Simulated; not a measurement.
# A breaking trace: apex to apex contact, between Al (111) faces with pyramids, part 3 of 6

Aim: conductance and force as the electrodes are drawn apart.

DFT PBE, plane waves, PAW; relaxation of a junction, electrodes held but for their tips (the session's first sound run).

So far, conductance of the junction (G₀): step 3 (transmission between the leads, displacement -1 Å) 0.725.

## 5. Transmission between the leads, displacement -0.7 Å

This step: DFT PBE, plane waves, PAW; transmission of a junction between electrodes.

The transmission is computed for this geometry in the same way.

Contents of input.yaml:

```yaml
crystal:
  lattice:
    - [8.570134188, 0.0, 0.0]
    - [4.285067094, 7.4219539206, 0.0]
    - [0.0, 0.0, 22.5369467319]
  atoms:
    - { symbol: Al, position: [0.722222222, 0.722222222, 0.0] }
    - { symbol: Al, position: [0.722222222, 0.055555556, 0.0] }
    - { symbol: Al, position: [0.722222222, 0.388888889, 0.0] }
    - { symbol: Al, position: [0.055555556, 0.722222222, 0.0] }
    - { symbol: Al, position: [0.0555555557, 0.0555555557, 0.0] }
    - { symbol: Al, position: [0.0555555557, 0.3888888887, 0.0] }
    - { symbol: Al, position: [0.388888889, 0.722222222, 0.0] }
    - { symbol: Al, position: [0.3888888887, 0.0555555557, 0.0] }
    - { symbol: Al, position: [0.388888889, 0.388888889, 0.0] }
    - { symbol: Al, position: [0.8333333333, 0.8333333333, 0.103496499] }
    - { symbol: Al, position: [0.833333333, 0.166666667, 0.103496499] }
    - { symbol: Al, position: [0.833333333, 0.5, 0.103496499] }
    - { symbol: Al, position: [0.166666667, 0.833333333, 0.103496499] }
    - { symbol: Al, position: [0.1666666667, 0.1666666667, 0.103496499] }
    - { symbol: Al, position: [0.166666667, 0.5, 0.103496499] }
    - { symbol: Al, position: [0.5, 0.833333333, 0.103496499] }
    - { symbol: Al, position: [0.5, 0.166666667, 0.103496499] }
    - { symbol: Al, position: [0.5, 0.5, 0.103496499] }
    - { symbol: Al, position: [0.9444444443, 0.9444444443, 0.206992998] }
    - { symbol: Al, position: [0.944444444, 0.277777778, 0.206992998] }
    - { symbol: Al, position: [0.9444444443, 0.6111111113, 0.206992998] }
    - { symbol: Al, position: [0.277777778, 0.944444444, 0.206992998] }
    - { symbol: Al, position: [0.277777778, 0.277777778, 0.206992998] }
    - { symbol: Al, position: [0.277777778, 0.611111111, 0.206992998] }
    - { symbol: Al, position: [0.6111111113, 0.9444444443, 0.206992998] }
    - { symbol: Al, position: [0.611111111, 0.277777778, 0.206992998] }
    - { symbol: Al, position: [0.611111111, 0.611111111, 0.206992998] }
    - { symbol: Al, position: [0.3858105507, 0.3858105507, 0.3017513243] }
    - { symbol: Al, position: [0.7283788986, 0.3858105507, 0.3017513243] }
    - { symbol: Al, position: [0.3858105507, 0.7283788986, 0.3017513243] }
    - { symbol: Al, position: [0.5, 0.5, 0.3897676168] }
    - { symbol: Al, position: [0.5, 0.5, 0.5067358842] }
    - { symbol: Al, position: [0.6141894493, 0.6141894493, 0.5947521767] }
    - { symbol: Al, position: [0.2716211014, 0.6141894493, 0.5947521767] }
    - { symbol: Al, position: [0.6141894493, 0.2716211014, 0.5947521767] }
    - { symbol: Al, position: [0.388888889, 0.388888889, 0.689510503] }
    - { symbol: Al, position: [0.388888889, 0.722222222, 0.689510503] }
    - { symbol: Al, position: [0.3888888887, 0.0555555557, 0.689510503] }
    - { symbol: Al, position: [0.722222222, 0.388888889, 0.689510503] }
    - { symbol: Al, position: [0.722222222, 0.722222222, 0.689510503] }
    - { symbol: Al, position: [0.722222222, 0.055555556, 0.689510503] }
    - { symbol: Al, position: [0.0555555557, 0.3888888887, 0.689510503] }
    - { symbol: Al, position: [0.055555556, 0.722222222, 0.689510503] }
    - { symbol: Al, position: [0.0555555557, 0.0555555557, 0.689510503] }
    - { symbol: Al, position: [0.5, 0.5, 0.793007002] }
    - { symbol: Al, position: [0.5, 0.833333333, 0.793007002] }
    - { symbol: Al, position: [0.5, 0.166666667, 0.793007002] }
    - { symbol: Al, position: [0.833333333, 0.5, 0.793007002] }
    - { symbol: Al, position: [0.8333333333, 0.8333333333, 0.793007002] }
    - { symbol: Al, position: [0.833333333, 0.166666667, 0.793007002] }
    - { symbol: Al, position: [0.166666667, 0.5, 0.793007002] }
    - { symbol: Al, position: [0.166666667, 0.833333333, 0.793007002] }
    - { symbol: Al, position: [0.1666666667, 0.1666666667, 0.793007002] }
    - { symbol: Al, position: [0.611111111, 0.611111111, 0.896503501] }
    - { symbol: Al, position: [0.6111111113, 0.9444444443, 0.896503501] }
    - { symbol: Al, position: [0.611111111, 0.277777778, 0.896503501] }
    - { symbol: Al, position: [0.9444444443, 0.6111111113, 0.896503501] }
    - { symbol: Al, position: [0.9444444443, 0.9444444443, 0.896503501] }
    - { symbol: Al, position: [0.944444444, 0.277777778, 0.896503501] }
    - { symbol: Al, position: [0.277777778, 0.611111111, 0.896503501] }
    - { symbol: Al, position: [0.277777778, 0.944444444, 0.896503501] }
    - { symbol: Al, position: [0.277777778, 0.277777778, 0.896503501] }
kpoints:
  mp_grid: { grid: [4, 4, 1] }
scf:
  occupations: { method: fermi_dirac, width: 0.1 }
hamiltonian:
  xc: pbe
output:
  transmission:
    leads: [[53, 0]]
    e_range: [-0.28, 0.28]
    de: 0.035
    kmesh: [4, 4]
  write_potential: true
  write_density: true
  volumetric_format: npy
```

Run with:

```
dft run input.yaml --threads 8 --pin off --max-ram 20480MiB --backend cpu --events-out ev --progress --plain --runs-dir out
```

Numbers of over 12 decimals in the logs are rounded to 6 here.

The log of the run:

```text
[...]
Crystal: 62 atoms, lattice volume = 1433.511 Å³
Basis set: ecut = 420 eV, 28017 PW (Γ)
Bands: 155, of which v1, the nominal top of the filled ones, is band 93 counted from 1 (92 counted from 0)
Symmetry: 12 space group operations
[...]
k-points: 4 of 16
[...]
SCF iter   1: F=—  HF=-33316.060301 eV  |F-HF|=—  |Δ(HF+E_count)|=         —  Δρ=1.83e-3  dr2=6.51e-1  ethr=1.77e-3  ⟨swp⟩=8.8  Hψ=3681  notcnv=0  defer=16
[...]
SCF iter   7: F=-33316.036114 eV  HF=-33316.036114 eV  |F-HF|=7.35e-10  |Δ(HF+E_count)|=   5.79e-8  Δρ=5.92e-7  dr2=1.25e-8  ethr=5.38e-11  ⟨swp⟩=19.8  Hψ=2599  notcnv=0
SCF 1 converged in 7 iterations: F = -33316.036114 eV  dr2 = 1.25e-8
[...]
transmission: 19 of 112 steps passed
transmission: 28 of 112 steps passed
[...]
transmission: 112 of 112 steps passed
[...]
SCF converged after 7 iterations
Free energy (F): -33316.036114 eV
[...]
Internal energy: -33315.184520 eV  (E = F + TS)
E sigma→0 (E₀):  -33315.610317 eV
Entropy (-TS):   -0.851594 eV (-13.735 meV/atom)
Fermi energy:    4.496451 eV
[...]
--- Band table (eV) ---
  k-point 0: bands = [... 89 lower, 4.0580, 4.0580, 4.2543, 4.2543, 4.3388, 4.4020, 4.4020, 4.4210, ... 58 higher]
  k-point 1: bands = [... 89 lower, 4.1241, 4.1431, 4.2150, 4.3389, 4.4004, 4.4456, 4.6017, 4.6686, ... 58 higher]
  k-point 2: bands = [... 89 lower, 4.3875, 4.4015, 4.5391, 4.5732, 4.6017, 4.6111, 4.6506, 5.0310, ... 58 higher]
  k-point 3: bands = [... 89 lower, 4.3416, 4.3843, 4.4247, 4.6362, 4.6392, 4.7015, 4.7786, 4.8009, ... 58 higher]
--- Transmission ---
  basis      : 559 plane waves across, 28 finite elements along
  points     : 4, standing for a mesh of 4 x 4
[...]
filled         : 10.6 meV over the level at which it is neutral
    channels       : 1.168750e1 a spin
[...]
junction   : crystal 0 to crystal 0, -0.47 to 19.74 Å
    transmission   : 7.430788e-1 a spin
[...]
resistance     : 9.9893e-3 Ω µm² beyond half of each lead's own
```

Elapsed: 11 min, on 8 threads of Arm Neoverse V2, shared host; peak memory 4.6 GiB; 68 min of CPU time.

Numbers from this step:

| Quantity | Value |
| --- | --- |
| energy at zero smearing | -33315.6103 eV |
| transmission at the energy nearest the Fermi level, one spin | 0.7431 |
| step of the lead's Hamiltonian | 34.2 meV |
| conductance of the junction | 0.7693 G₀ |
| conductance of the bulk lead, a 3×3 cell, mean over the mesh | 12.02 G₀ |
| channels of the bulk lead, one spin, mean over the mesh | 11.69 |

Transmission, one spin against energy, zero at the Fermi level:

| energy (eV) | transmission, one spin |
| --- | --- |
| -0.280 | 0.763 |
| -0.245 | 0.773 |
| -0.210 | 0.864 |
| -0.175 | 0.806 |
| -0.140 | 0.836 |
| -0.105 | 0.975 |
| -0.070 | 0.818 |
| -0.035 | 0.756 |
| 0.000 | 0.743 |
| 0.035 | 0.758 |
| 0.070 | 0.776 |
| 0.105 | 0.789 |
| 0.140 | 0.806 |
| 0.175 | 0.830 |
| 0.210 | 0.860 |
| 0.245 | 0.872 |
| 0.280 | 0.893 |

The conductance is 0.769 G₀. The conductance is 1.1 times that of the last run that gave one. The lead's Hamiltonian steps by 34.2 meV, which the program calls too much for a lead. The largest term of the program's error estimate is 34 %, from the k-mesh.

## 6. Relaxing the junction, displacement -0.4 Å

This step: DFT PBE, plane waves, PAW; relaxation of a junction, electrodes held but for their tips.

The electrodes are moved to a displacement of -0.4 Å, starting from the last relaxed geometry, with the added length put in thirds behind each tip atom and into one gap between the tips; the free atoms then relax.

The cell differs from the one that the last finished run ended in (c 22.537 → 22.837 Å).

Contents of input.yaml:

```yaml
crystal:
  lattice:
    - [8.570134188, 0.0, 0.0]
    - [4.285067094, 7.4219539206, 0.0]
    - [0.0, 0.0, 22.8369467319]
  atoms:
    - { symbol: Al, position: [0.722222222, 0.722222222, 0.0] }
    - { symbol: Al, position: [0.722222222, 0.055555556, 0.0] }
    - { symbol: Al, position: [0.722222222, 0.388888889, 0.0] }
    - { symbol: Al, position: [0.055555556, 0.722222222, 0.0] }
    - { symbol: Al, position: [0.055555556, 0.055555556, 0.0] }
    - { symbol: Al, position: [0.055555556, 0.388888889, 0.0] }
    - { symbol: Al, position: [0.388888889, 0.722222222, 0.0] }
    - { symbol: Al, position: [0.388888889, 0.055555556, 0.0] }
    - { symbol: Al, position: [0.388888889, 0.388888889, 0.0] }
    - { symbol: Al, position: [0.833333333, 0.833333333, 0.102136906] }
    - { symbol: Al, position: [0.833333333, 0.166666667, 0.102136906] }
    - { symbol: Al, position: [0.833333333, 0.5, 0.102136906] }
    - { symbol: Al, position: [0.166666667, 0.833333333, 0.102136906] }
    - { symbol: Al, position: [0.166666667, 0.166666667, 0.102136906] }
    - { symbol: Al, position: [0.166666667, 0.5, 0.102136906] }
    - { symbol: Al, position: [0.5, 0.833333333, 0.102136906] }
    - { symbol: Al, position: [0.5, 0.166666667, 0.102136906] }
    - { symbol: Al, position: [0.5, 0.5, 0.102136906] }
    - { symbol: Al, position: [0.944444444, 0.944444444, 0.204273812] }
    - { symbol: Al, position: [0.944444444, 0.277777778, 0.204273812] }
    - { symbol: Al, position: [0.944444444, 0.611111111, 0.204273812] }
    - { symbol: Al, position: [0.277777778, 0.944444444, 0.204273812] }
    - { symbol: Al, position: [0.277777778, 0.277777778, 0.204273812] }
    - { symbol: Al, position: [0.277777778, 0.611111111, 0.204273812] }
    - { symbol: Al, position: [0.611111111, 0.944444444, 0.204273812] }
    - { symbol: Al, position: [0.611111111, 0.277777778, 0.204273812] }
    - { symbol: Al, position: [0.611111111, 0.611111111, 0.204273812] }
    - { symbol: Al, position: [0.385810551, 0.385810551, 0.297787336] }
    - { symbol: Al, position: [0.728378899, 0.385810551, 0.297787336] }
    - { symbol: Al, position: [0.385810551, 0.728378899, 0.297787336] }
    - { symbol: Al, position: [0.5, 0.5, 0.389026262] }
    - { symbol: Al, position: [0.5, 0.5, 0.508836832] }
    - { symbol: Al, position: [0.614189449, 0.614189449, 0.600075758] }
    - { symbol: Al, position: [0.271621101, 0.614189449, 0.600075758] }
    - { symbol: Al, position: [0.614189449, 0.271621101, 0.600075758] }
    - { symbol: Al, position: [0.388888889, 0.388888889, 0.693589282] }
    - { symbol: Al, position: [0.388888889, 0.722222222, 0.693589282] }
    - { symbol: Al, position: [0.388888889, 0.055555556, 0.693589282] }
    - { symbol: Al, position: [0.722222222, 0.388888889, 0.693589282] }
    - { symbol: Al, position: [0.722222222, 0.722222222, 0.693589282] }
    - { symbol: Al, position: [0.722222222, 0.055555556, 0.693589282] }
    - { symbol: Al, position: [0.055555556, 0.388888889, 0.693589282] }
    - { symbol: Al, position: [0.055555556, 0.722222222, 0.693589282] }
    - { symbol: Al, position: [0.055555556, 0.055555556, 0.693589282] }
    - { symbol: Al, position: [0.5, 0.5, 0.795726188] }
    - { symbol: Al, position: [0.5, 0.833333333, 0.795726188] }
    - { symbol: Al, position: [0.5, 0.166666667, 0.795726188] }
    - { symbol: Al, position: [0.833333333, 0.5, 0.795726188] }
    - { symbol: Al, position: [0.833333333, 0.833333333, 0.795726188] }
    - { symbol: Al, position: [0.833333333, 0.166666667, 0.795726188] }
    - { symbol: Al, position: [0.166666667, 0.5, 0.795726188] }
    - { symbol: Al, position: [0.166666667, 0.833333333, 0.795726188] }
    - { symbol: Al, position: [0.166666667, 0.166666667, 0.795726188] }
    - { symbol: Al, position: [0.611111111, 0.611111111, 0.897863094] }
    - { symbol: Al, position: [0.611111111, 0.944444444, 0.897863094] }
    - { symbol: Al, position: [0.611111111, 0.277777778, 0.897863094] }
    - { symbol: Al, position: [0.944444444, 0.611111111, 0.897863094] }
    - { symbol: Al, position: [0.944444444, 0.944444444, 0.897863094] }
    - { symbol: Al, position: [0.944444444, 0.277777778, 0.897863094] }
    - { symbol: Al, position: [0.277777778, 0.611111111, 0.897863094] }
    - { symbol: Al, position: [0.277777778, 0.944444444, 0.897863094] }
    - { symbol: Al, position: [0.277777778, 0.277777778, 0.897863094] }
kpoints:
  mp_grid: { grid: [2, 2, 1] }
scf:
  occupations: { method: fermi_dirac, width: 0.1 }
hamiltonian:
  xc: pbe
relax:
  constraints:
    - { sites: [0, 1, 2, 3, 4, 5, 6, 7, 8, 9, 10, 11, 12, 13, 14, 15, 16, 17, 18, 19, 20, 21, 22, 23, 24, 25, 26, 35, 36, 37, 38, 39, 40, 41, 42, 43, 44, 45, 46, 47, 48, 49, 50, 51, 52, 53, 54, 55, 56, 57, 58, 59, 60, 61] }
  f_tol: 0.06
  max_steps: 35
basis:
  ecutwfc: "350 eV"
```

The log of the run:

```text
[...]
Crystal: 62 atoms, lattice volume = 1452.593 Å³
Basis set: ecut = 350 eV, 21579 PW (Γ), exchange–correlation on 108×108×288 points (8 copies of the dense FFT grid, shifted against one another)
Bands: 155, of which v1, the nominal top of the filled ones, is band 93 counted from 1 (92 counted from 0)
Symmetry: 12 space group operations
[...]
k-points: 2 of 4
[...]
- { symbol: Al, position: [0.055556, 0.055556, 0.0] }
    - { symbol: Al, position: [0.055556, 0.388889, 0.0] }
    - { symbol: Al, position: [0.388889, 0.722222, 0.0] }
    - { symbol: Al, position: [0.388889, 0.055556, 0.0] }
[...]
- { symbol: Al, position: [0.944444, 0.277778, 0.897863094] }
    - { symbol: Al, position: [0.277777778, 0.611111, 0.897863094] }
    - { symbol: Al, position: [0.277778, 0.944444, 0.897863094] }
    - { symbol: Al, position: [0.277778, 0.277778, 0.897863094] }
[key lines of the parts left out:]
SCF converged after 6 iterations
Free energy (F): -33316.505625 eV
Fermi energy:    4.402162 eV
```

Run time: 6.6 s. Hardware: 8 threads; peak memory 2.2 GiB.

The steps of the relaxation:

| step | energy less that of the first step (eV) | largest force component (eV/Å) |
| --- | --- | --- |
| 1 | 0.0000 | 0.3213 |
| 2 | -0.0246 | 0.1076 |
| 3 | -0.0262 | 0.0012 |

The run keeps the 12 symmetry operations that it works with, so distortions that break them were not tested.

The atoms that moved most (Å):

| atom | dx | dy | dz | length |
| --- | --- | --- | --- | --- |
| Al30 | 0.000 | -0.018 | 0.023 | 0.029 |
| Al29 | -0.016 | 0.009 | 0.023 | 0.029 |
| Al35 | 0.000 | 0.018 | -0.023 | 0.029 |
| Al34 | 0.016 | -0.009 | -0.023 | 0.029 |
| Al33 | -0.016 | -0.009 | -0.023 | 0.029 |
| Al28 | 0.016 | 0.009 | 0.023 | 0.029 |
| Al32 | 0.000 | 0.000 | 0.010 | 0.010 |
| Al31 | 0.000 | 0.000 | -0.010 | 0.010 |

The largest force component on a free atom ends at 0.001 eV/Å, under the limit of 0.06. 

## 7. The open system, displacement -0.4 Å

This step: DFT PBE, plane waves, PAW; transmission of a junction between electrodes.

The transmission is computed for this geometry in the same way.

Contents of input.yaml:

```yaml
crystal:
  lattice:
    - [8.570134188, 0.0, 0.0]
    - [4.285067094, 7.4219539206, 0.0]
    - [0.0, 0.0, 22.8369467319]
  atoms:
    - { symbol: Al, position: [0.722222222, 0.722222222, 0.0] }
    - { symbol: Al, position: [0.722222222, 0.055555556, 0.0] }
    - { symbol: Al, position: [0.722222222, 0.388888889, 0.0] }
    - { symbol: Al, position: [0.055555556, 0.722222222, 0.0] }
    - { symbol: Al, position: [0.0555555557, 0.0555555557, 0.0] }
    - { symbol: Al, position: [0.0555555557, 0.3888888887, 0.0] }
    - { symbol: Al, position: [0.388888889, 0.722222222, 0.0] }
    - { symbol: Al, position: [0.3888888887, 0.0555555557, 0.0] }
    - { symbol: Al, position: [0.388888889, 0.388888889, 0.0] }
    - { symbol: Al, position: [0.8333333333, 0.8333333333, 0.102136906] }
    - { symbol: Al, position: [0.833333333, 0.166666667, 0.102136906] }
    - { symbol: Al, position: [0.833333333, 0.5, 0.102136906] }
    - { symbol: Al, position: [0.166666667, 0.833333333, 0.102136906] }
    - { symbol: Al, position: [0.1666666667, 0.1666666667, 0.102136906] }
    - { symbol: Al, position: [0.166666667, 0.5, 0.102136906] }
    - { symbol: Al, position: [0.5, 0.833333333, 0.102136906] }
    - { symbol: Al, position: [0.5, 0.166666667, 0.102136906] }
    - { symbol: Al, position: [0.5, 0.5, 0.102136906] }
    - { symbol: Al, position: [0.9444444443, 0.9444444443, 0.204273812] }
    - { symbol: Al, position: [0.944444444, 0.277777778, 0.204273812] }
    - { symbol: Al, position: [0.9444444443, 0.6111111113, 0.204273812] }
    - { symbol: Al, position: [0.277777778, 0.944444444, 0.204273812] }
    - { symbol: Al, position: [0.277777778, 0.277777778, 0.204273812] }
    - { symbol: Al, position: [0.277777778, 0.611111111, 0.204273812] }
    - { symbol: Al, position: [0.6111111113, 0.9444444443, 0.204273812] }
    - { symbol: Al, position: [0.611111111, 0.277777778, 0.204273812] }
    - { symbol: Al, position: [0.611111111, 0.611111111, 0.204273812] }
    - { symbol: Al, position: [0.3870560308, 0.3870560308, 0.2987887491] }
    - { symbol: Al, position: [0.7258879384, 0.3870560308, 0.2987887491] }
    - { symbol: Al, position: [0.3870560308, 0.7258879384, 0.2987887491] }
    - { symbol: Al, position: [0.5, 0.5, 0.3885877092] }
    - { symbol: Al, position: [0.5, 0.5, 0.5092753848] }
    - { symbol: Al, position: [0.6129439692, 0.6129439692, 0.5990743449] }
    - { symbol: Al, position: [0.2741120616, 0.6129439692, 0.5990743449] }
    - { symbol: Al, position: [0.6129439692, 0.2741120616, 0.5990743449] }
    - { symbol: Al, position: [0.388888889, 0.388888889, 0.693589282] }
    - { symbol: Al, position: [0.388888889, 0.722222222, 0.693589282] }
    - { symbol: Al, position: [0.3888888887, 0.0555555557, 0.693589282] }
    - { symbol: Al, position: [0.722222222, 0.388888889, 0.693589282] }
    - { symbol: Al, position: [0.722222222, 0.722222222, 0.693589282] }
    - { symbol: Al, position: [0.722222222, 0.055555556, 0.693589282] }
    - { symbol: Al, position: [0.0555555557, 0.3888888887, 0.693589282] }
    - { symbol: Al, position: [0.055555556, 0.722222222, 0.693589282] }
    - { symbol: Al, position: [0.0555555557, 0.0555555557, 0.693589282] }
    - { symbol: Al, position: [0.5, 0.5, 0.795726188] }
    - { symbol: Al, position: [0.5, 0.833333333, 0.795726188] }
    - { symbol: Al, position: [0.5, 0.166666667, 0.795726188] }
    - { symbol: Al, position: [0.833333333, 0.5, 0.795726188] }
    - { symbol: Al, position: [0.8333333333, 0.8333333333, 0.795726188] }
    - { symbol: Al, position: [0.833333333, 0.166666667, 0.795726188] }
    - { symbol: Al, position: [0.166666667, 0.5, 0.795726188] }
    - { symbol: Al, position: [0.166666667, 0.833333333, 0.795726188] }
    - { symbol: Al, position: [0.1666666667, 0.1666666667, 0.795726188] }
    - { symbol: Al, position: [0.611111111, 0.611111111, 0.897863094] }
    - { symbol: Al, position: [0.6111111113, 0.9444444443, 0.897863094] }
    - { symbol: Al, position: [0.611111111, 0.277777778, 0.897863094] }
    - { symbol: Al, position: [0.9444444443, 0.6111111113, 0.897863094] }
    - { symbol: Al, position: [0.9444444443, 0.9444444443, 0.897863094] }
    - { symbol: Al, position: [0.944444444, 0.277777778, 0.897863094] }
    - { symbol: Al, position: [0.277777778, 0.611111111, 0.897863094] }
    - { symbol: Al, position: [0.277777778, 0.944444444, 0.897863094] }
    - { symbol: Al, position: [0.277777778, 0.277777778, 0.897863094] }
kpoints:
  mp_grid: { grid: [4, 4, 1] }
scf:
  occupations: { method: fermi_dirac, width: 0.1 }
hamiltonian:
  xc: pbe
output:
  transmission:
    leads: [[53, 0]]
    e_range: [-0.28, 0.28]
    de: 0.035
    kmesh: [4, 4]
  write_potential: true
  write_density: true
  volumetric_format: npy
```

The log of the run:

```text
[...]
Crystal: 62 atoms, lattice volume = 1452.593 Å³
Basis set: ecut = 420 eV, 28451 PW (Γ)
Bands: 155, of which v1, the nominal top of the filled ones, is band 93 counted from 1 (92 counted from 0)
Symmetry: 12 space group operations
[...]
k-points: 4 of 16
[...]
--- Transmission ---
  basis      : 559 plane waves across, 29 finite elements along
  points     : 4, standing for a mesh of 4 x 4
[...]
filled         : 11.7 meV over the level at which it is neutral
    channels       : 1.168750e1 a spin
[...]
junction   : crystal 0 to crystal 0, -0.47 to 20.04 Å
    transmission   : 8.270701e-1 a spin
[...]
resistance     : 9.0028e-3 Ω µm² beyond half of each lead's own
[key lines of the parts left out:]
SCF converged after 7 iterations
Free energy (F): -33315.903616 eV
Fermi energy:    4.389136 eV
```

It took 8.8 min on 8 threads; peak memory 4.7 GiB.

The transmission, one spin by energy, zero at the Fermi level:

| energy (eV) | transmission, one spin |
| --- | --- |
| -0.280 | 0.821 |
| -0.245 | 0.829 |
| -0.210 | 0.864 |
| -0.175 | 0.866 |
| -0.140 | 0.896 |
| -0.105 | 1.02 |
| -0.070 | 0.878 |
| -0.035 | 0.824 |
| 0.000 | 0.827 |
| 0.035 | 0.839 |
| 0.070 | 0.831 |
| 0.105 | 0.877 |
| 0.140 | 0.898 |
| 0.175 | 0.924 |
| 0.210 | 0.948 |
| 0.245 | 0.959 |
| 0.280 | 0.978 |

The conductance is 0.848 G₀. The conductance is 1.1 times that of the last run that gave one. The lead's Hamiltonian steps by 38.3 meV, which the program calls too much for a lead. The largest term of the program's error estimate is 31 %, from the k-mesh.

(Continued in part 4 of 6.)

[Logs are printed without paths, hosts, clocks, repeated set-up lines and the standing remarks that a program may print on its own settings, such as how far it seeks lower states.]

[Hosts, paths, dates, database ids (printed as entryN), source tags and the programs' standing remarks are cut or masked in the printed files.]
